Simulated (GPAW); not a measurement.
# silicene monolayer: work function by functional and basis

Wanted: work functions and dipole of silicene monolayer, with the cost of each level.

Program: GPAW 26.7.0. Level of theory: GPAW, PAW setups; layer in a repeated cell with vacuum, relaxation of atoms and in-plane cell, in the first sound run; inputs show where later runs differ. Results are calculated unless marked as measured.

### 1. The structure

The cell holds 2 atoms: 2 Si. Cell: a = 3.870 Å, b = 3.870 Å, c = 18.450 Å, α = 90.0°, β = 90.0°, γ = 120.0°. Vacuum lies along c.

### 2. Relaxing the atoms

The atoms are relaxed first, since the surface dipole, and with it the work function, follows the positions of the outer layers.

Contents of run.py:

```python
import json
import numpy as np
from ase import Atoms
from ase.filters import FrechetCellFilter
from ase.optimize import BFGS
from gpaw import GPAW, PW

slab = Atoms(
    ['Si', 'Si'],
    positions=[
        [1.93500, 1.11717, 9.00000],
        [-0.00000, 2.23435, 9.45000]],
    cell=[[3.87, 0.0, 0.0], [-1.935, 3.35152, 0.0], [0.0, 0.0, 18.45]],
    pbc=[True, True, True])

slab.calc = GPAW(mode=PW(600), xc='PBE', kpts={'size': (9, 9, 1), 'gamma': True},
                 occupations={'name': 'fermi-dirac', 'width': 0.05}, nbands='200%',
                 convergence={'density': 1e-05}, maxiter=200,
                 symmetry={'tolerance': 1e-3}, txt='slab.txt')
result = {}
# The in-plane cell is free; stress needs a cell that repeats along all three vectors
path = []
opt = BFGS(FrechetCellFilter(slab, mask=[1, 1, 0, 0, 0, 1]), maxstep=0.2)
opt.attach(lambda: path.append((slab.get_potential_energy(), slab.positions.tolist(), slab.get_forces().tolist())))
result['relaxed'] = bool(opt.run(fmax=0.02, steps=45))
result['path'] = path
result['cell'] = slab.cell.tolist()
print('in-plane lattice', slab.cell.cellpar().round(4)[[0, 1, 5]])
energy = slab.get_potential_energy()
fermi = slab.calc.get_fermi_level()
v = slab.calc.get_electrostatic_potential().mean((0, 1)) - fermi
n = slab.calc.get_pseudo_density().mean((0, 1))
L = slab.cell[2, 2]
z = np.arange(len(v)) * L / len(v)
low, high = slab.positions[:, 2].min(), slab.positions[:, 2].max()
below, above = np.interp([low - 6.8, high + 6.8], z, v)
slopes = [np.interp(x, z, np.gradient(v, z)) for x in (low - 6.8, high + 6.8)]
eps = np.array([[slab.calc.get_eigenvalues(k, s) for k in range(len(slab.calc.get_ibz_k_points()))]
                for s in range(slab.calc.get_number_of_spins())]) - fermi
top, bottom = eps[eps < 0].max(), eps[eps > 0].min()
dipole = slab.get_dipole_moment()[2]
print(f'energy {energy:.4f} eV, Fermi level {fermi:.4f} eV, dipole {dipole:.5f} e A')
print(f'potential 6.8 A off the faces, from the Fermi level: lower {below:.4f} eV, upper {above:.4f} eV')
print(f'slope of the potential there: lower {slopes[0]:.5f}, upper {slopes[1]:.5f} eV/A')
print(f'nearest levels on the mesh: {top:.4f} and {bottom:.4f} eV')
print('magnetic moment', round(slab.get_magnetic_moment(), 3))
result.update(energy=energy, fermi=fermi, dipole=dipole, below=below, above=above, slopes=slopes, edges=[top, bottom],
              z=z.tolist(), v=v.tolist(), n=n.tolist(), positions=slab.positions.tolist(),
              forces=slab.get_forces(apply_constraint=False).tolist(), moments=slab.get_magnetic_moments().tolist())
json.dump(result, open('result.json', 'w'))
```

On the command line:

```
> OMP_NUM_THREADS=1 OPENBLAS_NUM_THREADS=1 python run.py
```

The log of the run:

```text
Step          Energy          fmax
BFGS:    0       -9.514008        0.035864
BFGS:    1       -9.514055        0.023688
BFGS:    2       -9.514116        0.012661
in-plane lattice [  3.8735   3.8735 120.    ]
energy -9.5124 eV, Fermi level -2.8997 eV, dipole -0.00002 e A
potential 6.8 A off the faces, from the Fermi level: lower 4.6044 eV, upper 4.6044 eV
slope of the potential there: lower -0.00001, upper 0.00001 eV/A
nearest levels on the mesh: -0.0000 and 0.0000 eV
magnetic moment 0.0
```

Wall time 30 s (1 thread of Arm Neoverse V2, shared host); peak memory 0.27 GiB.

This step gave:

| Quantity | Value |
| --- | --- |
| dipole along the normal | -2.49e-5 e·Å |
| levels nearest the Fermi level on the mesh | -1.84e-5, 2.22e-5 eV from the Fermi level |

The electrostatic potential energy of an electron (without an applied field's), less the Fermi level, planar mean by z:

z (Å), electrostatic potential energy of an electron (without an applied field's), less the Fermi level, planar mean (eV) and a bar from the least value:
```
      0.0        4.6 ##############################
      0.5        4.6 ##############################
      1.0        4.6 ##############################
      1.5        4.6 ##############################
      2.0        4.6 ##############################
      2.5        4.6 ##############################
      3.0        4.6 ##############################
      3.5        4.6 ##############################
      4.0        4.6 ##############################
      4.5        4.6 ##############################
      5.0        4.6 ##############################
      5.5        4.6 ##############################
      6.0        4.6 ##############################
      6.5        4.6 ##############################
      7.0        4.4 ##############################
      7.5        3.9 #############################
      8.0        1.9 ##########################
      8.5       -4.6 ################
      9.0      -15.0 
      9.5      -14.3 #
     10.0       -3.6 #################
     10.5        2.2 ##########################
     11.0        4.0 #############################
     11.5        4.4 ##############################
     12.0        4.6 ##############################
     12.5        4.6 ##############################
     13.0        4.6 ##############################
     13.5        4.6 ##############################
     14.0        4.6 ##############################
     14.5        4.6 ##############################
     15.0        4.6 ##############################
     15.5        4.6 ##############################
     16.0        4.6 ##############################
     16.5        4.6 ##############################
     17.0        4.6 ##############################
     17.5        4.6 ##############################
     18.0        4.6 ##############################
```

Pseudo valence density, planar mean against z:

z (Å), pseudo valence density, planar mean (e/Å³) and a bar:
```
        4      0.000 
        5      0.000 
        6      0.001 
        7      0.008 #
        8      0.094 ##########
        9      0.282 ##############################
       10      0.202 ######################
       11      0.026 ###
       12      0.002 
       13      0.000 
       14      0.000
```

The relaxation lowered the energy of the cell by 1.1e-4 eV (energies extrapolated to zero smearing; the optimiser's log prints free energies). The largest force left on a free atom is 0.013 eV/Å.

### 3. The slab's potential

With the geometry fixed, the planar mean of the potential gives the vacuum level on each side.

This step: GPAW, PAW setups; slab in vacuum (GPAW 26.7.0).

run.py, as its differences from that of step 2:

```diff
@@ -3,4 +3,2 @@
 from ase import Atoms
-from ase.filters import FrechetCellFilter
-from ase.optimize import BFGS
 from gpaw import GPAW, PW
@@ -10,20 +8,13 @@
     positions=[
-        [1.93500, 1.11717, 9.00000],
-        [-0.00000, 2.23435, 9.45000]],
-    cell=[[3.87, 0.0, 0.0], [-1.935, 3.35152, 0.0], [0.0, 0.0, 18.45]],
-    pbc=[True, True, True])
+        [1.93677, 1.11819, 9.00000],
+        [-0.00000, 2.23639, 9.45301]],
+    cell=[[3.87354, -0.0, 0.0], [-1.93677, 3.35458, 0.0], [0.0, 0.0, 18.453]],
+    pbc=[True, True, False])
 
-slab.calc = GPAW(mode=PW(600), xc='PBE', kpts={'size': (9, 9, 1), 'gamma': True},
+slab.calc = GPAW(mode=PW(400), xc='PBE', kpts={'size': (9, 9, 1), 'gamma': True},
                  occupations={'name': 'fermi-dirac', 'width': 0.05}, nbands='200%',
                  convergence={'density': 1e-05}, maxiter=200,
+                 poissonsolver={'dipolelayer': 'xy'},
                  symmetry={'tolerance': 1e-3}, txt='slab.txt')
 result = {}
-# The in-plane cell is free; stress needs a cell that repeats along all three vectors
-path = []
-opt = BFGS(FrechetCellFilter(slab, mask=[1, 1, 0, 0, 0, 1]), maxstep=0.2)
-opt.attach(lambda: path.append((slab.get_potential_energy(), slab.positions.tolist(), slab.get_forces().tolist())))
-result['relaxed'] = bool(opt.run(fmax=0.02, steps=45))
-result['path'] = path
-result['cell'] = slab.cell.tolist()
-print('in-plane lattice', slab.cell.cellpar().round(4)[[0, 1, 5]])
 energy = slab.get_potential_energy()
```

The log of the run:

```text
energy -9.5114 eV, Fermi level -2.9000 eV, dipole 0.00002 e A
potential 6.8 A off the faces, from the Fermi level: lower 4.6046 eV, upper 4.6040 eV
slope of the potential there: lower -0.00001, upper 0.00001 eV/A
nearest levels on the mesh: -0.0001 and 0.0001 eV
magnetic moment 0.0
```

Wall time 7.8 s (1 thread); peak memory 0.17 GiB.

This step gave:

```yaml
dipole_along_the_normal: 1.87e-5 e·Å
levels_nearest_the_fermi_level_on_the_mesh: -5.53e-5, 5.91e-5 eV from the Fermi level
upper_work_function: 4.604 eV
lower_work_function: 4.605 eV
```

The electrostatic potential energy of an electron (without an applied field's), less the Fermi level, planar mean by z:

z (Å), electrostatic potential energy of an electron (without an applied field's), less the Fermi level, planar mean (eV) and a bar from the least value:
```
      0.0        4.6 ##############################
      0.5        4.6 ##############################
      1.0        4.6 ##############################
      1.5        4.6 ##############################
      2.0        4.6 ##############################
      2.5        4.6 ##############################
      3.0        4.6 ##############################
      3.5        4.6 ##############################
      4.0        4.6 ##############################
      4.5        4.6 ##############################
      5.0        4.6 ##############################
      5.5        4.6 ##############################
      6.0        4.6 ##############################
      6.5        4.6 ##############################
      7.0        4.4 ##############################
      7.5        3.9 #############################
      8.0        1.9 ##########################
      8.5       -4.5 ################
      9.0      -15.0 
      9.5      -14.3 #
     10.0       -3.6 #################
     10.5        2.2 ##########################
     11.0        4.0 #############################
     11.5        4.4 ##############################
     12.0        4.6 ##############################
     12.5        4.6 ##############################
     13.0        4.6 ##############################
     13.5        4.6 ##############################
     14.0        4.6 ##############################
     14.5        4.6 ##############################
     15.0        4.6 ##############################
     15.5        4.6 ##############################
     16.0        4.6 ##############################
     16.5        4.6 ##############################
     17.0        4.6 ##############################
     17.5        4.6 ##############################
     18.0        4.6 ##############################
```

Table of pseudo valence density, planar mean by z:

z (Å), pseudo valence density, planar mean (e/Å³) and a bar:
```
        4      0.000 
        5      0.000 
        6      0.001 
        7      0.008 #
        8      0.093 ##########
        9      0.282 ##############################
       10      0.202 #####################
       11      0.026 ###
       12      0.002 
       13      0.000 
       14      0.000
```

The potential is flat to 9.7e-6 eV/Å where it is read, so the vacuum is wide enough.

### 4. Self-consistent run: xc = "revPBE"

The same geometry under revPBE, to see how far the functional moves the levels against the vacuum.

run.py, as its differences from that of step 3:

```diff
@@ -13,3 +13,3 @@
 
-slab.calc = GPAW(mode=PW(400), xc='PBE', kpts={'size': (9, 9, 1), 'gamma': True},
+slab.calc = GPAW(mode=PW(400), xc='revPBE', kpts={'size': (9, 9, 1), 'gamma': True},
                  occupations={'name': 'fermi-dirac', 'width': 0.05}, nbands='200%',
```

The log of the run:

```text
energy -9.0997 eV, Fermi level -2.8359 eV, dipole 0.00002 e A
potential 6.8 A off the faces, from the Fermi level: lower 4.5365 eV, upper 4.5359 eV
slope of the potential there: lower -0.00001, upper 0.00001 eV/A
nearest levels on the mesh: -0.0001 and 0.0001 eV
magnetic moment 0.0
```

Wall time 7.8 s (1 thread); peak memory 0.17 GiB.

Numbers from this step:

```
dipole along the normal                    : 1.88e-5 e·Å
levels nearest the Fermi level on the mesh : -5.59e-5, 5.90e-5 eV from the Fermi level
upper work function                        : 4.536 eV
lower work function                        : 4.536 eV
```

Table of electrostatic potential energy of an electron (without an applied field's), less the Fermi level, planar mean by z:

```csv
z (Å),"electrostatic potential energy of an electron (without an applied field's), less the Fermi level, planar mean (eV)"
0.0,4.54
0.5,4.54
1.0,4.54
1.5,4.54
2.0,4.54
2.5,4.54
3.0,4.54
3.5,4.54
4.0,4.54
4.5,4.54
5.0,4.54
5.5,4.53
6.0,4.52
6.5,4.49
7.0,4.35
7.5,3.82
8.0,1.83
8.5,-4.56
9.0,-15.1
9.5,-14.3
10.0,-3.69
10.5,2.12
11.0,3.90
11.5,4.37
12.0,4.49
12.5,4.53
13.0,4.53
13.5,4.54
14.0,4.54
14.5,4.54
15.0,4.54
15.5,4.54
16.0,4.54
16.5,4.54
17.0,4.54
17.5,4.54
18.0,4.54
```

Table of pseudo valence density, planar mean by z:

```csv
z (Å),"pseudo valence density, planar mean (e/Å³)"
0.00,6.2e-7
0.62,-5.4e-7
1.23,3.2e-7
1.85,0
2.46,-3.1e-7
3.08,7.6e-7
3.69,0
4.31,5.2e-6
5.13,4.6e-5
5.74,2.5e-4
6.36,0.00131
6.97,0.00697
7.59,0.0355
8.20,0.139
8.82,0.266
9.43,0.284
10.05,0.192
10.66,0.0586
11.28,0.0121
11.89,0.00229
12.51,4.3e-4
13.12,8.0e-5
13.94,7.3e-6
14.56,2.2e-6
15.17,-4.6e-7
15.79,4.8e-7
16.40,0
17.02,0
17.63,4.8e-7
18.25,-6.1e-7
```

The upper face's work function is 4.536 eV, against 4.604 eV in the first plane-wave PBE run at this geometry.

### 5. Self-consistent run: xc = "vdW-DF2"

The same geometry under vdW-DF2, to see how far the functional moves the levels against the vacuum (the van der Waals functionals take revPBE setups).

run.py, as its differences from that of step 4:

```diff
@@ -13,3 +13,3 @@
 
-slab.calc = GPAW(mode=PW(400), xc='revPBE', kpts={'size': (9, 9, 1), 'gamma': True},
+slab.calc = GPAW(mode=PW(400), xc='vdW-DF2', kpts={'size': (9, 9, 1), 'gamma': True},
                  occupations={'name': 'fermi-dirac', 'width': 0.05}, nbands='200%',
```

The log of the run:

```text
energy -56.6453 eV, Fermi level -2.9987 eV, dipole 0.00002 e A
potential 6.8 A off the faces, from the Fermi level: lower 4.7358 eV, upper 4.7352 eV
slope of the potential there: lower -0.00001, upper 0.00001 eV/A
nearest levels on the mesh: -0.0001 and 0.0001 eV
magnetic moment 0.0
```

It took 13 s on 1 thread; peak memory 0.32 GiB.

Numbers from this step:

```
dipole along the normal                    : 1.90e-5 e·Å
levels nearest the Fermi level on the mesh : -5.48e-5, 5.95e-5 eV from the Fermi level
upper work function                        : 4.735 eV
lower work function                        : 4.736 eV
```

The upper face's work function is 4.735 eV, against 4.604 eV in the first plane-wave PBE run at this geometry.

### 6. OptPBE vdW: xc = "optPBE-vdW"

The same geometry under optPBE-vdW, to see how far the functional moves the levels against the vacuum (the van der Waals functionals take revPBE setups).

run.py, as its differences from that of step 5:

```diff
@@ -13,3 +13,3 @@
 
-slab.calc = GPAW(mode=PW(400), xc='vdW-DF2', kpts={'size': (9, 9, 1), 'gamma': True},
+slab.calc = GPAW(mode=PW(400), xc='optPBE-vdW', kpts={'size': (9, 9, 1), 'gamma': True},
                  occupations={'name': 'fermi-dirac', 'width': 0.05}, nbands='200%',
```

The log of the run:

```text
energy -19.9318 eV, Fermi level -2.9789 eV, dipole 0.00002 e A
potential 6.8 A off the faces, from the Fermi level: lower 4.7079 eV, upper 4.7073 eV
slope of the potential there: lower -0.00001, upper 0.00001 eV/A
nearest levels on the mesh: -0.0001 and 0.0001 eV
magnetic moment 0.0
```

Wall time 14 s (1 thread); peak memory 0.32 GiB.

Numbers from this step:

```
dipole along the normal                    : 1.89e-5 e·Å
levels nearest the Fermi level on the mesh : -5.54e-5, 5.92e-5 eV from the Fermi level
upper work function                        : 4.707 eV
lower work function                        : 4.708 eV
```

The upper face's work function is 4.707 eV, against 4.604 eV in the first plane-wave PBE run at this geometry.

### 7. Self-consistent run: xc = "RPBE"

The same geometry under RPBE, to see how far the functional moves the levels against the vacuum.

run.py, as its differences from that of step 6:

```diff
@@ -13,3 +13,3 @@
 
-slab.calc = GPAW(mode=PW(400), xc='optPBE-vdW', kpts={'size': (9, 9, 1), 'gamma': True},
+slab.calc = GPAW(mode=PW(400), xc='RPBE', kpts={'size': (9, 9, 1), 'gamma': True},
                  occupations={'name': 'fermi-dirac', 'width': 0.05}, nbands='200%',
```

The log of the run:

```text
energy -9.0452 eV, Fermi level -2.8304 eV, dipole 0.00002 e A
potential 6.8 A off the faces, from the Fermi level: lower 4.5346 eV, upper 4.5340 eV
slope of the potential there: lower -0.00001, upper 0.00001 eV/A
nearest levels on the mesh: -0.0001 and 0.0001 eV
magnetic moment 0.0
```

Run time: 7.8 s. Hardware: 1 thread; peak memory 0.17 GiB.

Numbers from this step:

```yaml
levels_nearest_the_fermi_level_on_the_mesh: -5.61e-5, 5.91e-5 eV from the Fermi level
upper_work_function: 4.534 eV
lower_work_function: 4.535 eV
```

The upper face's work function is 4.534 eV, against 4.604 eV in the first plane-wave PBE run at this geometry.

### 8. Self-consistent run: xc = "LDA"

The same geometry under LDA, to see how far the functional moves the levels against the vacuum.

run.py, as its differences from that of step 7:

```diff
@@ -13,3 +13,3 @@
 
-slab.calc = GPAW(mode=PW(400), xc='RPBE', kpts={'size': (9, 9, 1), 'gamma': True},
+slab.calc = GPAW(mode=PW(400), xc='LDA', kpts={'size': (9, 9, 1), 'gamma': True},
                  occupations={'name': 'fermi-dirac', 'width': 0.05}, nbands='200%',
```

The log of the run:

```text
energy -10.3629 eV, Fermi level -3.0683 eV, dipole 0.00002 e A
potential 6.8 A off the faces, from the Fermi level: lower 4.7770 eV, upper 4.7764 eV
slope of the potential there: lower -0.00001, upper 0.00001 eV/A
nearest levels on the mesh: -0.0001 and 0.0001 eV
magnetic moment 0.0
```

Wall time 7.2 s (1 thread); peak memory 0.16 GiB.

Numbers from this step:

| Quantity | Value |
| --- | --- |
| dipole along the normal | 1.81e-5 e·Å |
| levels nearest the Fermi level on the mesh | -5.41e-5, 5.95e-5 eV from the Fermi level |
| upper work function | 4.776 eV |
| lower work function | 4.777 eV |

Table of electrostatic potential energy of an electron (without an applied field's), less the Fermi level, planar mean by z:

```csv
z (Å),"electrostatic potential energy of an electron (without an applied field's), less the Fermi level, planar mean (eV)"
0.0,4.78
0.5,4.78
1.0,4.78
1.5,4.78
2.0,4.78
2.5,4.78
3.0,4.78
3.5,4.78
4.0,4.78
4.5,4.78
5.0,4.78
5.5,4.77
6.0,4.77
6.5,4.73
7.0,4.58
7.5,4.03
8.0,2.01
8.5,-4.37
9.0,-14.8
9.5,-14.1
10.0,-3.50
10.5,2.30
11.0,4.11
11.5,4.61
12.0,4.73
12.5,4.77
13.0,4.77
13.5,4.78
14.0,4.78
14.5,4.78
15.0,4.78
15.5,4.78
16.0,4.78
16.5,4.78
17.0,4.78
17.5,4.78
18.0,4.78
```

The upper face's work function is 4.776 eV, against 4.604 eV in the first plane-wave PBE run at this geometry.

### 9. Real-space grid: mode = "fd"

A real-space grid is a second complete basis, so it checks the plane-wave result.

run.py, as its differences from that of step 8:

```diff
@@ -3,3 +3,3 @@
 from ase import Atoms
-from gpaw import GPAW, PW
+from gpaw import GPAW
 
@@ -13,3 +13,3 @@
 
-slab.calc = GPAW(mode=PW(400), xc='LDA', kpts={'size': (9, 9, 1), 'gamma': True},
+slab.calc = GPAW(mode='fd', h=0.18, xc='PBE', kpts={'size': (9, 9, 1), 'gamma': True},
                  occupations={'name': 'fermi-dirac', 'width': 0.05}, nbands='200%',
```

The log of the run:

```text
energy -9.5108 eV, Fermi level -4.6043 eV, dipole 0.00004 e A
potential 6.8 A off the faces, from the Fermi level: lower 4.6046 eV, upper 4.6040 eV
slope of the potential there: lower -0.00000, upper 0.00000 eV/A
nearest levels on the mesh: -0.0001 and 0.0001 eV
magnetic moment 0.0
```

Elapsed: 18 s, on 1 thread; peak memory 0.29 GiB.

This step gave:

```yaml
dipole_along_the_normal: 4.36e-5 e·Å
levels_nearest_the_fermi_level_on_the_mesh: -5.47e-5, 5.85e-5 eV from the Fermi level
upper_work_function: 4.604 eV
lower_work_function: 4.605 eV
```

The upper face's work function is 4.604 eV, against 4.604 eV in the first plane-wave PBE run at this geometry.

[end of part 1 of 2]

[Logs are printed without paths, hosts, clocks, repeated set-up lines and the standing remarks that a program may print on its own settings, such as how far it seeks lower states.]

[Hosts, paths, dates, database ids (printed as entryN), source tags and the programs' standing remarks are cut or masked in the printed files.]
